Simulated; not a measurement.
# CoSi2/ZnS/CoSi2: the effect of an inserted layer, part 3 of 3

What does a monolayer at the interface do to tunnelling in CoSi2/ZnS/CoSi2? Both electrodes are CoSi2 fluorite(111); the barrier is ZnS wurtzite(0001) (whole bilayers). In the first transport cell, after relaxation, the nearest pair of electrode and barrier is Si–S at 2.33 Å, along the normal, at the lower face and Si–Zn at 2.50 Å, along the normal, at the upper one. Added layers are forced onto the same net, whatever their own spacing. All share a net of side 3.79 Å, which strains the lower electrode by +0.0 % and the barrier by -1.6 %, against typed lattice constants near PBE's. The first steps treat the bulk electrodes alone.

PBE DFT, plane waves, PAW files (the session's first sound run).

So far, transmission at the Fermi level (a spin, zone mean): step 4 (transmission over a wide range of energy, inserted clean, atomic planes in the …) 0.0450; step 5 (conductance, inserted clean, atomic planes in the barrier 4) 0.0335; step 7 (transmission over a wide range of energy, inserted 1 monolayer of Ta at the …) 0.0486; step 8 (conductance, inserted 1 monolayer of Ta at the left face, gap between the …) 0.0467.

**9. Relaxing the interfaces, 13 atoms, inserted 1 monolayer of Mg at the left face**

This step: PBE DFT, plane waves, PAW files.

System of this step: CoSi2/1 monolayer of Mg/ZnS/CoSi2. The cell holds 13 atoms: 6 Si, 2 Co, 1 Mg, 2 S and 2 Zn. Cell: a = 3.790 Å, b = 3.790 Å, c = 32.401 Å, α = 90.0°, β = 90.0°, γ = 120.0°. Vacuum lies along c.

The input, input.yaml:

```yaml
crystal:
  lattice:
    - [3.79, 0.0, 0.0]
    - [-1.895, 3.2822362803, 0.0]
    - [0.0, 0.0, 32.4012274673]
  atoms:
    - { symbol: Si, position: [0.33333333, 0.66666667, 0.2469042263] }
    - { symbol: Si, position: [0.0, 0.0, 0.294659365] }
    - { symbol: Co, position: [0.33333333, 0.66666667, 0.3185369344] }
    - { symbol: Si, position: [0.66666667, 0.33333333, 0.3424145037] }
    - { symbol: Mg, position: [0.0, 0.0, 0.3840151489] }
    - { symbol: S, position: [0.0, 0.0, 0.4614813499] }
    - { symbol: Zn, position: [0.33333333, 0.66666667, 0.4856963854] }
    - { symbol: S, position: [0.33333333, 0.66666667, 0.5599164535] }
    - { symbol: Zn, position: [0.0, 0.0, 0.5841314889] }
    - { symbol: Si, position: [0.0, 0.0, 0.6575854963] }
    - { symbol: Co, position: [0.33333333, 0.66666667, 0.6814630656] }
    - { symbol: Si, position: [0.66666667, 0.33333333, 0.705340635] }
    - { symbol: Si, position: [0.33333333, 0.66666667, 0.7530957737] }
kpoints:
  mp_grid: { grid: [8, 8, 1] }
scf:
  occupations: { method: fermi_dirac, width: 0.1 }
  max_iter: 150
hamiltonian:
  xc: pbe
efield:
  axis: 3
  dipole_correction: true
relax:
  f_tol: 0.04
  max_steps: 60
output:
  forces: true
```

Launch:

```sh
> dft run input.yaml --threads 8 --pin off --max-ram 24576MiB --backend cpu --events-out ev --progress --plain --runs-dir out
```

The job ended after 27 s (8 threads of Intel Xeon Platinum 8259CL at 2.50GHz (Skylake/Cascade Lake), shared host; peak memory 1.4 GiB).

Step by step:

```
step  energy less that of the first step (eV)  largest force component (eV/Å)
   1                                   0.0000                          1.3223
   2                                  -0.2889                          0.9272
   3                                  -0.5130                          0.5821
   4                                  -0.5725                          0.2078
   5                                  -0.5795                          0.0652
   6                                  -0.5807                          0.0327
```

The run keeps the 6 symmetry operations that it works with, so distortions that break them were not tested.

The atoms that moved most (Å):

| atom | dx | dy | dz | length |
| --- | --- | --- | --- | --- |
| Co3 | 0.000 | 0.000 | 0.279 | 0.279 |
| Si2 | 0.000 | 0.000 | -0.226 | 0.226 |
| Si4 | 0.000 | 0.000 | -0.188 | 0.188 |
| Si1 | 0.000 | 0.000 | 0.169 | 0.169 |
| Si10 | 0.000 | 0.000 | 0.134 | 0.134 |
| Si13 | 0.000 | 0.000 | -0.101 | 0.101 |
| S6 | 0.000 | 0.000 | -0.070 | 0.070 |
| S8 | 0.000 | 0.000 | -0.065 | 0.065 |

The largest force component on a free atom ends at 0.033 eV/Å. The work functions of the outer faces are 4.70 and 4.88 eV.

**10. T(E) of the junction, inserted 1 monolayer of Mg at the left face, gap between the electrodes 10.53 Å**

This step: PBE DFT, plane waves, PAW files; ballistic transmission by layer matching between semi-infinite leads.

System of this step: CoSi2/1 monolayer of Mg/ZnS/CoSi2. The cell holds 57 atoms: 18 Co, 34 Si, 1 Mg, 2 S and 2 Zn. Cell: a = 3.790 Å, b = 3.790 Å, c = 74.918 Å, α = 90.0°, β = 90.0°, γ = 120.0°. Regions: left electrode, 26 atoms (9 Co and 17 Si); barrier, 5 atoms (1 Mg, 2 S and 2 Zn); right electrode, 26 atoms (17 Si and 9 Co). Vacuum lies along c.

The input, input.yaml:

```yaml
crystal:
  lattice:
    - [3.79, 0.0, 0.0]
    - [-1.895, 3.2822362803, 0.0]
    - [0.0, 0.0, 74.9180422708]
  atoms:
    - { symbol: Co, position: [0.66666667, 0.33333333, 0.0934354367] }
    - { symbol: Si, position: [0.0, 0.0, 0.1037269826] }
    - { symbol: Si, position: [0.66666667, 0.33333333, 0.1244108281] }
    - { symbol: Co, position: [0.0, 0.0, 0.1347023739] }
    - { symbol: Si, position: [0.33333333, 0.66666667, 0.1449939198] }
    - { symbol: Si, position: [0.0, 0.0, 0.1656777652] }
    - { symbol: Co, position: [0.33333333, 0.66666667, 0.1759693111] }
    - { symbol: Si, position: [0.66666667, 0.33333333, 0.1862608569] }
[... 45 atom lines left out ...]
    - { symbol: Co, position: [0.66666667, 0.33333333, 0.8652976261] }
    - { symbol: Si, position: [0.0, 0.0, 0.8755891719] }
    - { symbol: Si, position: [0.66666667, 0.33333333, 0.8962730174] }
    - { symbol: Co, position: [0.0, 0.0, 0.9065645633] }
kpoints:
  mp_grid: { grid: [8, 8, 1] }
scf:
  occupations: { method: fermi_dirac, width: 0.1 }
  max_iter: 150
hamiltonian:
  xc: pbe
output:
  transmission:
    kmesh: [12, 12]
    e_range: [-2.5, 2.5]
    de: 0.1
    leads: [[11, 14], [43, 46]]
  dos: { projected: true, e_range: [-6, 5], de: 0.05 }
  write_potential: true
  write_density: true
  volumetric_format: npy
```

The job ended after 4.3 min (8 threads; peak memory 10 GiB).

At the Fermi level the transmission is 0.0020, as a zone mean for one spin on this coarse mesh. In the worse lead the potential repeats within 8.1 meV, which the program lets pass.

**11. Conductance on a fine mesh, inserted 1 monolayer of Mg at the left face, gap between the electrodes 10.53 Å**

input.yaml, as its differences from that of step 10:

```diff
@@ -72,9 +72,5 @@
   transmission:
-    kmesh: [12, 12]
-    e_range: [-2.5, 2.5]
-    de: 0.1
+    kmesh: [24, 24]
+    e_range: [-0.26, 0.27]
+    de: 0.0375
     leads: [[11, 14], [43, 46]]
-  dos: { projected: true, e_range: [-6, 5], de: 0.05 }
-  write_potential: true
-  write_density: true
-  volumetric_format: npy
```

The job ended after 5.3 min (8 threads; peak memory 9.6 GiB; 34 min of CPU time).

G = 1.2e12 S/m² (1/G = 0.802 Ω µm²), 0.065 times the clean junction. The largest error estimate is 5.2 %, from the mesh across the current. In the worse lead the potential repeats within 8.1 meV, which the program lets pass.

**12. The runs side by side**

This step: Conductance with and without an inserted layer.

No new run: the results side by side.

Ladder, by row:

```csv
level,run,G (S/m²),resistance beyond half of each lead's own (Ω µm²),core seconds
clean,converged,1.91e13,0.05112,1491
1 monolayer of Ta at the left face,converged,3.41e13,0.02809,1854
1 monolayer of Mg at the left face,converged,1.25e12,0.8008,2033
```

**13. A repeat with changed settings**

This step: PBE DFT, plane waves, PAW files; ballistic transmission by layer matching between semi-infinite leads; changed: output.transmission.leads = [[0, 59]].

System of this step: CoSi2/ZnS/CoSi2. The cell holds 56 atoms: 18 Co, 34 Si, 2 S and 2 Zn. Its edges and angles: a = 3.790 Å, b = 3.790 Å, c = 73.816 Å, α = 90.0°, β = 90.0°, γ = 120.0°. Regions: left electrode, 26 atoms (9 Co and 17 Si); barrier, 4 atoms (2 S and 2 Zn); right electrode, 26 atoms (17 Si and 9 Co). Vacuum lies along c.

The setting was drawn as a possible misstep, on purpose. Where the input is shown as a difference, that is against the step before, not the twin.

The input, input.yaml:

```yaml
crystal:
  lattice:
    - [3.79, 0.0, 0.0]
    - [-1.895, 3.2822362803, 0.0]
    - [0.0, 0.0, 73.8164343054]
  atoms:
    - { symbol: Co, position: [0.66666667, 0.33333333, 0.0948298311] }
    - { symbol: Si, position: [0.0, 0.0, 0.105274964] }
    - { symbol: Si, position: [0.66666667, 0.33333333, 0.1262674872] }
    - { symbol: Co, position: [0.0, 0.0, 0.1367126201] }
    - { symbol: Si, position: [0.33333333, 0.66666667, 0.147157753] }
    - { symbol: Si, position: [0.0, 0.0, 0.1681502762] }
    - { symbol: Co, position: [0.33333333, 0.66666667, 0.1785954091] }
    - { symbol: Si, position: [0.66666667, 0.33333333, 0.189040542] }
[... 44 atom lines left out ...]
    - { symbol: Co, position: [0.33333333, 0.66666667, 0.8632873799] }
    - { symbol: Si, position: [0.66666667, 0.33333333, 0.8737325128] }
    - { symbol: Si, position: [0.33333333, 0.66666667, 0.894725036] }
    - { symbol: Co, position: [0.66666667, 0.33333333, 0.9051701689] }
kpoints:
  mp_grid: { grid: [8, 8, 1] }
scf:
  occupations: { method: fermi_dirac, width: 0.1 }
  max_iter: 150
hamiltonian:
  xc: pbe
output:
  transmission: { kmesh: [12, 12], e_range: [-2, 3], de: 0.1, leads: [[0, 59]] }
  dos: { projected: true, e_range: [-6, 5], de: 0.05 }
  write_potential: true
  write_density: true
  volumetric_format: npy
```

Run time: 0.14 s. Hardware: 8 threads; peak memory 0.13 GiB.

The program refused the input before any cycle.

The program's message: “Error: inconsistent input (output.transmission.leads, crystal): the lead [0, 59] names a site that the cell does not have: it has 56, counted from 0.”

The change that led to it: output.transmission.leads = [[0, 59]].

**14. Summary of results**

| Property | Result |
| --- | --- |
| conductance, clean | 1.9e13 S/m² |
| conductance, 1 monolayer of Ta at the left face | 3.4e13 S/m² |
| conductance, 1 monolayer of Mg at the left face | 1.2e12 S/m² |

**Reading.** With 1 monolayer of Ta at the left face the conductance is 1.8 times that of the clean junction. With 1 monolayer of Mg at the left face the conductance is 0.065 times that of the clean junction. The program's largest error estimate on these conductances is 18 %, from the leads' potential steps. No spin-orbit coupling, phonons, disorder or image charges enter; the interfaces are ordered, one cell wide and lattice-matched by strain. Semilocal gaps are too small, which can bring a band edge of the barrier nearer to the Fermi level than it is.

[Logs are printed without paths, hosts, clocks, repeated set-up lines and the standing remarks that a program may print on its own settings, such as how far it seeks lower states.]

[Hosts, paths, dates, database ids (printed as entryN), source tags and the programs' standing remarks are cut or masked in the printed files.]
